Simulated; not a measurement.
# Cr2C(OH)2 MXene monolayer in a perpendicular field

Wanted: the out-of-plane response of the Cr2C(OH)2 MXene monolayer. A positive field points along +c.

Calculated with an electronic-structure code; plane-wave DFT, PBEsol+U-D3(BJ), built-in PAW (set soft_1); PAW set soft_1.

In doubt: warnings of the run leave room for a lower electronic state, so energies may not be the lowest and differences between runs may mislead.

## (1) Set-up

The cell holds 7 atoms: 2 H, 2 O, 2 Cr and 1 C. Cell: a = 2.836 Å, b = 2.836 Å, c = 43.369 Å, α = 90.0°, β = 90.0°, γ = 120.0°. Vacuum lies along c.

## (2) Relaxation

The starting cell is a guess, so the in-plane lattice and the atoms are relaxed first, with the slab cut off from its images along the normal.

input.yaml reads:

```yaml
crystal:
  lattice:
    - [2.835976, 0.0, 0.0]
    - [-1.417988, 2.4560272605, 0.0]
    - [0.0, 0.0, 43.3687888473]
  atoms:
    - { symbol: H, position: [0.3333333333, 0.6666666667, 0.4288798579] }
    - { symbol: O, position: [0.3333333333, 0.6666666667, 0.4514767537] }
    - { symbol: Cr, position: [0.6666666667, 0.3333333333, 0.4741980212], spin: 2.0 }
    - { symbol: C, position: [0.0, 0.0, 0.5] }
    - { symbol: Cr, position: [0.3333333333, 0.6666666667, 0.5258019788], spin: 2.0 }
    - { symbol: O, position: [0.6666666667, 0.3333333333, 0.5485232463] }
    - { symbol: H, position: [0.6666666667, 0.3333333333, 0.5711201421] }
  periodic: [true, true, false]
magnetization:
  spin_polarized: true
kpoints:
  mp_grid: { grid: [12, 12, 1] }
hamiltonian:
  xc: pbesol
  dispersion: d3bj
  hubbard: { sites: [{ species: Cr, l: d, u_eff: 3.0 }] }
  pseudopotentials: { kind: paw, paw: { folder: soft_1 }, xc_functional: pbe }
scf:
  occupations: { method: fermi_dirac, width: 0.05 }
  convergence: { dr2_threshold: 1.0e-09 }
relax:
  f_tol: 0.004
  max_steps: 90
  cell: {}
output:
  write_potential: true
  write_density: true
  volumetric_format: npy
```

Command:

```
$ dft run input.yaml --threads 4 --pin off --max-ram 6144MiB --backend cpu --events-out ev --progress --plain --runs-dir out
```

Numbers of over 12 decimals in the logs are rounded to 6 here.

Output:

```text
Warning: relax.cell: scf.convergence.dr2_threshold = 1e-9 eV is looser than the 2.6775837324e-10 eV advised for a relaxation that steers and ends on the stress (1e-10 eV for each atom of the cell: 7, times the square of relax.cell.stress_2d_tol = 0.05 N/m over 16.2 Å (the atoms' height at the walk's start and 5 Å past either face), 3.092e-2 GPa, over a crystal's default 0.05). What an SCF threshold leaves in a stress goes as its square root, and in the free energy as the threshold itself, and one threshold admits the most on a small cell: [figures from the program's tests cut] Set scf.convergence.dr2_threshold to 2.6775837324e-10 eV or tighter. [rest of the remark cut]
H: projections on atomic orbitals take those of the free atom 1s1, of charge +0.00 (hamiltonian.pseudopotentials.projection_atoms); the dataset's partial waves leave at most 1.0e-11 of an orbital's norm unspanned inside its sphere
O: projections on atomic orbitals take those of the free atom [He] 2s2 2p4, of charge +0.00 (hamiltonian.pseudopotentials.projection_atoms); the dataset's partial waves leave at most 1.9e-8 of an orbital's norm unspanned inside its sphere
Cr: projections on atomic orbitals take those of the free atom [Ne] 3s2 3p6 3d5 4s1, of charge +0.00 (hamiltonian.pseudopotentials.projection_atoms); the dataset's partial waves leave at most 7.0e-7 of an orbital's norm unspanned inside its sphere
C: projections on atomic orbitals take those of the free atom [He] 2s2 2p2, of charge +0.00 (hamiltonian.pseudopotentials.projection_atoms); the dataset's partial waves leave at most 3.5e-9 of an orbital's norm unspanned inside its sphere
Engine: dft, aarch64-unknown-linux-gnu
Pseudopotentials: kind: paw
Pseudopotential: H, paw, valence charge 1, recommended cutoff 420 eV (normal), soft_1/H.paw
Pseudopotential: O, paw, valence charge 6, recommended cutoff 420 eV (normal), soft_1/O.paw
Pseudopotential: Cr, paw, valence charge 14, recommended cutoff 420 eV (normal), soft_1/Cr.paw
Pseudopotential: C, paw, valence charge 4, recommended cutoff 420 eV (normal), soft_1/C.paw
Functional definition: PBEsol
  exchange = pbesol_x
  correlation = pbesol_c
Crystal: 7 atoms, lattice volume = 302.074 Å³
Basis set: ecut = 420 eV, 5953 PW (Γ), exchange–correlation on 40×40×600 points (8 copies of the dense FFT grid, shifted against one another)
Bands: 32, of which v1, the nominal top of the filled ones, is band 23 counted from 1 (22 counted from 0)
Symmetry: 12 space group operations
Space group: P-3m1 (ITA 164), of the structure as read, at distance tolerance 6.7e-5 Å
Magnetic group: BNS 164.85 (UNI 1315), of the structure as read, at distance tolerance 6.7e-5 Å
k-points: 19 of 144
Non-local potential: H, projectors of the file, l = 0: 2, l = 1: 1
Non-local potential: O, projectors of the file, l = 0: 2, l = 1: 2, l = 2: 1
Non-local potential: Cr, projectors of the file, l = 0: 3, l = 1: 2, l = 2: 3, l = 3: 1
Non-local potential: C, projectors of the file, l = 0: 2, l = 1: 2, l = 2: 1
PAW form: soft (Blöchl's): semilocal exchange-correlation on the pseudo side does not see the compensation charge
PAW frozen core: O, regenerated for the run's functional, and the local potential with it (the file was generated under x = pbe(κ = 0.804, μ = 0.219515), c = pbe(β = 0.066725))
PAW frozen core: Cr, regenerated for the run's functional, and the local potential with it (the file was generated under x = pbe(κ = 0.804, μ = 0.219515), c = pbe(β = 0.066725))
PAW frozen core: C, regenerated for the run's functional, and the local potential with it (the file was generated under x = pbe(κ = 0.804, μ = 0.219515), c = pbe(β = 0.066725))
PAW one-centre angular grid: H, 110 points (default); XC on 64 Gauss nodes
PAW one-centre angular grid: O, 110 points (default); XC on 64 Gauss nodes
PAW one-centre angular grid: Cr, 590 points (default); XC on 64 Gauss nodes
PAW one-centre angular grid: C, 110 points (default); XC on 64 Gauss nodes
Initial density: superposition of atomic densities (neutral atoms: chi_scale 0, normalization atom)
Starting moments: Σ|m| = 4 μB on 2 of 7 sites
Initial wavefunctions: pseudopotential atomic-orbital guess
Functional: x = pbesol(κ = 0.804, μ = 0.123457), c = pbesol(β = 0.046)
SCF iter   1: F=—  HF=-8101.962582 eV  |F-HF|=—  |Δ(HF+E_count)|=         —  Δρ=5.93e-2 (↑5.36e-2 ↓5.93e-2)  dr2=4.83e1  dr2_m=1.54e-1  M=3.881 μB ∫|m|=3.959 μB  β_m=1.00  ethr=3.10e-3  ⟨swp⟩=16.7  Hψ=10238  notcnv=0  defer=3
preconditioner: auto → none  [metal: Δε(μ)=0.005 eV  Ē_g=13.535 eV  σ=0.050 eV  W_gap=0.02  n_scr=26 (ndim 8)  ℏωp=11.7 eV  f_vac=0.796  D(μ)=6.37/eV (n_scr^D=26)  sad-step TF]
SCF iter   2: F=—  HF=-8094.044470 eV  |F-HF|=—  |Δ(HF+E_count)|=    7.92e0  Δρ=2.55e-2 (↑2.10e-2 ↓2.55e-2)  dr2=1.02e1  dr2_m=7.34e-1  M=4.661 μB ∫|m|=4.883 μB  β_m=1.00  ethr=3.10e-3  ⟨swp⟩=5.0  Hψ=3905  notcnv=0  defer=80
SCF iter   3: F=—  HF=-8092.779220 eV  |F-HF|=—  |Δ(HF+E_count)|=    1.27e0  Δρ=1.71e-2 (↑1.71e-2 ↓1.15e-2)  dr2=1.28e1  dr2_m=5.24e-2  M=4.290 μB ∫|m|=4.830 μB  β_m=0.30  ethr=3.10e-3  ⟨swp⟩=5.1  Hψ=3504  notcnv=0  defer=74
SCF iter   4: F=—  HF=-8092.627553 eV  |F-HF|=—  |Δ(HF+E_count)|=   1.52e-1  Δρ=1.55e-2 (↑1.55e-2 ↓8.34e-3)  dr2=2.59e0  dr2_m=2.13e-1  M=5.199 μB ∫|m|=5.451 μB  β_m=1.00  ethr=3.10e-3  ⟨swp⟩=4.1  Hψ=2814  notcnv=0  defer=76
SCF iter   5: F=—  HF=-8092.453403 eV  |F-HF|=—  |Δ(HF+E_count)|=   1.74e-1  Δρ=1.15e-2 (↑1.15e-2 ↓3.49e-3)  dr2=3.73e0  dr2_m=6.87e-2  M=4.767 μB ∫|m|=5.251 μB  β_m=0.30  ethr=3.10e-3  ⟨swp⟩=4.6  Hψ=2861  notcnv=0  defer=86
SCF iter   6: F=—  HF=-8092.368613 eV  |F-HF|=—  |Δ(HF+E_count)|=   8.48e-2  Δρ=3.75e-3 (↑3.75e-3 ↓2.26e-3)  dr2=1.73e-1  dr2_m=1.75e-2  M=5.303 μB ∫|m|=5.617 μB  β_m=1.00  ethr=3.10e-3  ⟨swp⟩=3.8  Hψ=2237  notcnv=0  defer=91
SCF iter   7: F=—  HF=-8092.467531 eV  |F-HF|=—  |Δ(HF+E_count)|=   9.89e-2  Δρ=4.05e-3 (↑4.05e-3 ↓9.63e-4)  dr2=3.46e-1  dr2_m=1.03e-2  M=5.445 μB ∫|m|=5.755 μB  β_m=1.00  ethr=3.77e-4  ⟨swp⟩=3.3  Hψ=2317  notcnv=0  defer=75
SCF iter   8: F=—  HF=-8092.504110 eV  |F-HF|=—  |Δ(HF+E_count)|=   3.66e-2  Δρ=1.48e-3 (↑1.48e-3 ↓7.97e-4)  dr2=3.57e-2  dr2_m=1.36e-3  M=5.517 μB ∫|m|=5.840 μB  β_m=1.00  ethr=3.77e-4  ⟨swp⟩=3.4  Hψ=1791  notcnv=0  defer=75
SCF iter   9: F=—  HF=-8092.545933 eV  |F-HF|=—  |Δ(HF+E_count)|=   4.18e-2  Δρ=1.24e-3 (↑1.24e-3 ↓6.93e-4)  dr2=1.11e-2  dr2_m=1.76e-3  M=5.601 μB ∫|m|=5.930 μB  β_m=1.00  ethr=7.76e-5  ⟨swp⟩=2.8  Hψ=2030  notcnv=0  defer=75
[...]
SCF iter   6: F=—  HF=-8094.119709 eV  |F-HF|=—  |Δ(HF+E_count)|=   1.70e-1  Δρ=2.24e-3 (↑2.24e-3 ↓1.53e-3)  dr2=7.09e-2  dr2_m=2.71e-3  M=6.000 μB ∫|m|=6.709 μB  β_m=0.48  ethr=1.73e-4  ⟨swp⟩=4.5  Hψ=2918  notcnv=0  defer=75
SCF iter   7: F=—  HF=-8094.260018 eV  |F-HF|=—  |Δ(HF+E_count)|=   1.40e-1  Δρ=2.09e-3 (↑2.09e-3 ↓1.15e-3)  dr2=2.46e-1  dr2_m=1.77e-3  M=5.971 μB ∫|m|=6.740 μB  β_m=0.48  ethr=1.54e-4  ⟨swp⟩=5.5  Hψ=3141  notcnv=0  defer=85
SCF iter   8: F=—  HF=-8094.301569 eV  |F-HF|=—  |Δ(HF+E_count)|=   4.16e-2  Δρ=1.54e-3 (↑1.54e-3 ↓3.24e-4)  dr2=2.68e-2  dr2_m=1.64e-3  M=6.000 μB ∫|m|=6.746 μB  β_m=0.42  ethr=1.54e-4  ⟨swp⟩=4.7  Hψ=2836  notcnv=0  defer=80
SCF iter   9: F=—  HF=-8094.298344 eV  |F-HF|=—  |Δ(HF+E_count)|=   3.23e-3  Δρ=5.69e-4 (↑5.69e-4 ↓3.70e-4)  dr2=7.02e-3  dr2_m=3.80e-4  M=5.999 μB ∫|m|=6.740 μB  β_m=0.41  ethr=5.83e-5  ⟨swp⟩=3.2  Hψ=2028  notcnv=0  defer=72
SCF iter  10: F=—  HF=-8094.297718 eV  |F-HF|=—  |Δ(HF+E_count)|=   6.25e-4  Δρ=2.72e-4 (↑2.72e-4 ↓1.40e-4)  dr2=2.77e-4  dr2_m=1.17e-4  M=5.998 μB ∫|m|=6.741 μB  β_m=0.62  ethr=1.53e-5  ⟨swp⟩=2.6  Hψ=1607  notcnv=0  defer=72
SCF iter  11: F=—  HF=-8094.298087 eV  |F-HF|=—  |Δ(HF+E_count)|=   3.69e-4  Δρ=2.11e-4 (↑2.11e-4 ↓8.96e-5)  dr2=5.46e-4  dr2_m=3.48e-5  M=5.998 μB ∫|m|=6.736 μB  β_m=0.62  ethr=6.02e-7  ⟨swp⟩=3.4  Hψ=2522  notcnv=0  defer=72
SCF iter  12: F=—  HF=-8094.298034 eV  |F-HF|=—  |Δ(HF+E_count)|=   5.29e-5  Δρ=1.31e-4 (↑1.31e-4 ↓4.60e-5)  dr2=1.02e-4  dr2_m=1.89e-5  M=5.998 μB ∫|m|=6.733 μB  β_m=0.76  ethr=6.02e-7  ⟨swp⟩=2.2  Hψ=1739  notcnv=0  defer=72
SCF iter  13: F=—  HF=-8094.298035 eV  |F-HF|=—  |Δ(HF+E_count)|=   4.54e-7  Δρ=3.90e-5 (↑3.90e-5 ↓2.80e-5)  dr2=6.25e-6  dr2_m=2.28e-6  M=5.999 μB ∫|m|=6.730 μB  β_m=0.75  ethr=2.21e-7  ⟨swp⟩=2.8  Hψ=1847  notcnv=0  defer=72
SCF iter  14: F=—  HF=-8094.298037 eV  |F-HF|=—  |Δ(HF+E_count)|=   2.51e-6  Δρ=1.71e-5 (↑1.71e-5 ↓5.37e-6)  dr2=7.64e-6  dr2_m=2.30e-7  M=5.999 μB ∫|m|=6.729 μB  β_m=0.74  ethr=1.36e-8  ⟨swp⟩=3.0  Hψ=2295  notcnv=0  defer=72
SCF iter  15: F=—  HF=-8094.298036 eV  |F-HF|=—  |Δ(HF+E_count)|=   8.56e-7  Δρ=3.58e-6 (↑3.58e-6 ↓2.45e-6)  dr2=3.06e-8  dr2_m=2.73e-8  M=5.998 μB ∫|m|=6.728 μB  β_m=0.85  ethr=1.36e-8  ⟨swp⟩=2.2  Hψ=1548  notcnv=0  defer=72
SCF iter  16: F=—  HF=-8094.298037 eV  |F-HF|=—  |Δ(HF+E_count)|=   3.76e-8  Δρ=1.26e-6 (↑1.26e-6 ↓5.08e-7)  dr2=3.88e-9  dr2_m=2.00e-9  M=5.998 μB ∫|m|=6.728 μB  β_m=0.92  ethr=6.65e-11  ⟨swp⟩=3.7  Hψ=2681  notcnv=0  defer=71
SCF iter  17: F=—  HF=-8094.298037 eV  |F-HF|=—  |Δ(HF+E_count)|=   3.49e-9  Δρ=6.02e-7 (↑6.02e-7 ↓3.35e-7)  dr2=6.25e-9  dr2_m=1.44e-10  M=5.998 μB ∫|m|=6.728 μB  β_m=0.77  ethr=2.17e-12  ⟨swp⟩=3.9  Hψ=3000  notcnv=0
iter 18 met the thresholds in force, and the SCF goes on: an eigenvalue changes by 0.27 meV, over its tolerance of 0.06 meV (output.eigenvalues, Limitations)
SCF iter  18: F=-8094.298037 eV  HF=-8094.298037 eV  |F-HF|=6.95e-10  |Δ(HF+E_count)|=  6.13e-10  Δρ=1.70e-7 (↑1.70e-7 ↓7.19e-8)  dr2=8.90e-10  dr2_m=2.31e-11  M=5.998 μB ∫|m|=6.728 μB  β_m=0.67  ethr=2.17e-12  ⟨swp⟩=1.9  Hψ=3529  notcnv=0
SCF iter  19: F=-8094.298037 eV  HF=-8094.298037 eV  |F-HF|=3.12e-10  |Δ(HF+E_count)|=  1.26e-10  Δρ=1.97e-7 (↑1.97e-7 ↓7.35e-8)  dr2=3.03e-10  dr2_m=1.67e-11  M=5.998 μB ∫|m|=6.728 μB  ethr=1.94e-12  ⟨swp⟩=1.2  Hψ=3116  notcnv=0
SCF 1 converged in 19 iterations: F = -8094.298037 eV  dr2 = 3.03e-10
a single-point calculation of the run's input, under the relaxation's own `scf.mixing.negative_modes` where the relaxation goes by `scf.lower_state_search: light` itself or types `scf.max_iter`, was made at the relaxed geometry, from the atoms, in 19 SCF iterations in all. It converged +0.0 meV from the relaxation's final energy, with moments (0.00, -0.01, 2.62, -0.30, 2.62, -0.01, 0.00 Bohr magnetons, atom by atom), which does not count as lower, and the relaxation's result stands. No further magnetic order was relaxed to its end, and one can end lower (see `relax.adjacent_minimum`). Of at least 1 other set(s) of starting moments it isn't known whether they lead lower.
SCF converged after 18 iterations
an eigenvalue changed by more than its tolerance at an iteration that met the thresholds in force, so the SCF went on 4 times, its first undamped step at iteration 15: the last check found none over its tolerance
Magnetization: 5.9985 μB (25.9992 up, 20.0008 down)
Absolute magnetization: 6.7283 μB (∫|ρ↑−ρ↓|, with the PAW one-centre terms)
Spin contamination: 0.1756 ħ² per cell (⟨S²⟩ above its minimum at these occupations)
Per-site moments (μB) at R_I (Å): [(0.00427113, 0.400380), (-0.00745345, 0.400380), (2.623729, 0.864550), (-0.302081, 0.870436), (2.623729, 0.864550), (-0.00745345, 0.400380), (0.00427113, 0.400380)]
Free energy (F): -8094.298037 eV
Harris-Foulkes:  -8094.298037 eV  (|F-HF|=5.64e-11)
Internal energy: -8094.292314 eV  (E = F + TS)
E sigma→0 (E₀):  -8094.295175 eV
Entropy (-TS):   -0.005723 eV (-0.818 meV/atom)
Fermi energy:    -1.564455 eV
--- Per-component energies (eV) ---
  E_band       = -1086.026181
  E_kinetic    = 1049.853881
  E_local      = -214987.651164  (includes V_loc(G=0)·N_el)
  E_nonlocal   = 228.917756
  E_hartree    = 106911.593461
  E_xc         = -431.625168
  E_vxc        = -550.571317  (∫ρ·V_xc dr)
  E_hubbard    = 3.507083  (on-site DFT+U / exact-exchange correction)
  E_vhub       = -6.819568  (the Hubbard potential's part of the band-sum identity)
  E_paw        = -2799.326811  (= ΣΔE_a)
  E_vpaw       = -642.945103  (= ΣTr[D̂ρ^β])
  E_aug_tail   = 0.000954  (compensation charges beyond the density's cutoff)
  E_ewald      = 101930.706988
  E_disp       = -0.680969  (pairwise vdW)
  E_core_change = 0.411676  (= ΣΔE_core)
  E_smearing   = -0.005723  (= −TS)
  E_closure    = -0.000000  (closes the sum)
  Σ components = -8094.298037   (vs F -8094.298037, Δ=0.00e0)
--- Forces (eV/Å), atoms counted from 1 ---
  atom   1  H      0.00000000    -0.00000000    -0.00097080
  atom   2  O      0.00000000    -0.00000000     0.00046219
  atom   3  Cr    -0.00000000     0.00000000    -0.00014024
  atom   4  C      0.00000000     0.00000000     0.00000000
  atom   5  Cr     0.00000000    -0.00000000     0.00014024
  atom   6  O     -0.00000000     0.00000000    -0.00046219
  atom   7  H      0.00000000     0.00000000     0.00097080
  max |Σ_I F_I| component: 9.25e-18 eV/Å
--- 2D stress c σ (N/m, compression-positive) ---
        0.015645       0.000000      -0.000000
        0.000000       0.015645      -0.000000
       -0.000000      -0.000000       0.000000
  P = ½ c Tr σ = 0.0156 N/m
--- Band table (eV; the first three rows and the last of 38) ---
  k-point 0 ↑: bands = [... 19 lower, -4.6289, -4.5554, -4.0929, -4.0929, -2.8404, -2.8404, -1.9876, -1.5824, ... 5 higher]
  k-point 1 ↑: bands = [... 19 lower, -4.7631, -4.6520, -4.0632, -4.0016, -2.8377, -2.7395, -1.8383, -1.4521, ... 5 higher]
  k-point 2 ↑: bands = [... 19 lower, -4.9917, -4.8240, -3.9977, -3.8688, -2.7382, -2.5657, -1.7424, -1.3909, ... 5 higher]
  k-point 18 ↓: bands = [... 19 lower, -3.9704, 1.3149, 1.3149, 1.3768, 2.1222, 2.1222, 2.4277, 2.9752, ... 5 higher]
  the weakly bound empty levels are not read free of the cell's end (hubbard_term)
--- Relaxed structure (8 steps of the walk, 8 accepted, 2 SCFs on fresh bases) ---
  F+E_penalty+E_count = -8094.29803650 eV   max|allowed force component| = 9.708e-4 eV/Å   (the final SCF, on the basis selected at the relaxed cell)
  cell:  # Å, volume = 350.4040 Å³
    - [3.054433, 0.0, 0]
    - [-1.527216, 2.645216, 0]
    - [0, 0, 43.3687888473]
  atoms:
    - { symbol: H, position: [0.333333, 0.666667, 0.424783] }
    - { symbol: O, position: [0.333333, 0.666667, 0.447163] }
    - { symbol: Cr, position: [0.666667, 0.333333, 0.473280] }
    - { symbol: C, position: [0, 0, 0.5] }
    - { symbol: Cr, position: [0.333333, 0.666667, 0.526720] }
    - { symbol: O, position: [0.666667, 0.333333, 0.552837] }
    - { symbol: H, position: [0.666667, 0.333333, 0.575217] }
```

The job ended after 2.2 min (4 threads of Arm Neoverse V1, shared host; peak memory 1.1 GiB).

Relaxation path:

| step | energy less that of the first step (eV) | largest force component (eV/Å) | volume (Å³) |
| --- | --- | --- | --- |
| 1 | 0.0000 | 3.5457 | 302.07 |
| 2 | -1.1548 | 2.0251 | 319.91 |
| 3 | -1.5933 | 0.6363 | 341.75 |
| 4 | -1.6228 | 0.1329 | 345.70 |
| 5 | -1.6238 | 0.0936 | 346.12 |
| 6 | -1.6241 | 0.0023 | 346.26 |
| 7* | -1.6817 | 0.0067 | 346.26 |
| 8 | -1.6837 | 0.0184 | 349.35 |
| 9 | -1.6834 | 0.0014 | 350.40 |
| 10* | -1.6857 | 0.0010 | 350.40 |
| 10* | -1.6857 | 0.0010 | 350.40 |

Relaxation steps marked * repeat the geometry before them on a plane-wave basis chosen anew for their cell, so energy and pressure can jump there.

The run keeps the 12 symmetry operations that it works with, so distortions that break them were not tested.

| cell as run | before | after | change |
| --- | --- | --- | --- |
| a (Å) | 2.836 | 3.054 | +7.7 % |
| b (Å) | 2.836 | 3.054 | +7.7 % |

The atoms that moved most (Å, along periodic axes as changes of fractional coordinates times the final cell, across vacuum about the mean position):

| atom | dx | dy | dz | length |
| --- | --- | --- | --- | --- |
| O6 | 0.000 | 0.000 | 0.187 | 0.187 |
| O2 | 0.000 | 0.000 | -0.187 | 0.187 |
| H7 | 0.000 | 0.000 | 0.178 | 0.178 |
| H1 | 0.000 | 0.000 | -0.178 | 0.178 |
| Cr5 | 0.000 | 0.000 | 0.040 | 0.040 |
| Cr3 | 0.000 | 0.000 | -0.040 | 0.040 |

This step gave:

```yaml
energy_at_zero_smearing: -8094.2952 eV
total_moment: 5.998 μB
site_moments: 0.004271, -0.007453, 2.624, -0.3021, 2.624, -0.007453, 0.004271 μB
```

Site moment by atom:

| atom | site moment (μB) |
| --- | --- |
| H1 | 0.00 |
| O2 | -0.01 |
| Cr3 | 2.62 |
| C4 | -0.30 |
| Cr5 | 2.62 |
| O6 | -0.01 |
| H7 | 0.00 |

The lattice constant a goes from 2.836 to 3.054 Å.

[end of part 1 of 3]

[Logs are printed without paths, hosts, clocks, repeated set-up lines and the standing remarks that a program may print on its own settings, such as how far it seeks lower states.]

[Hosts, paths, dates, database ids (printed as entryN), source tags and the programs' standing remarks are cut or masked in the printed files.]

[Maps of the electrostatic potential energy from the program leave out the sawtooth potential of an applied field or a dipole correction, so their vacuum need not be flat; planar profiles and work functions include it.]
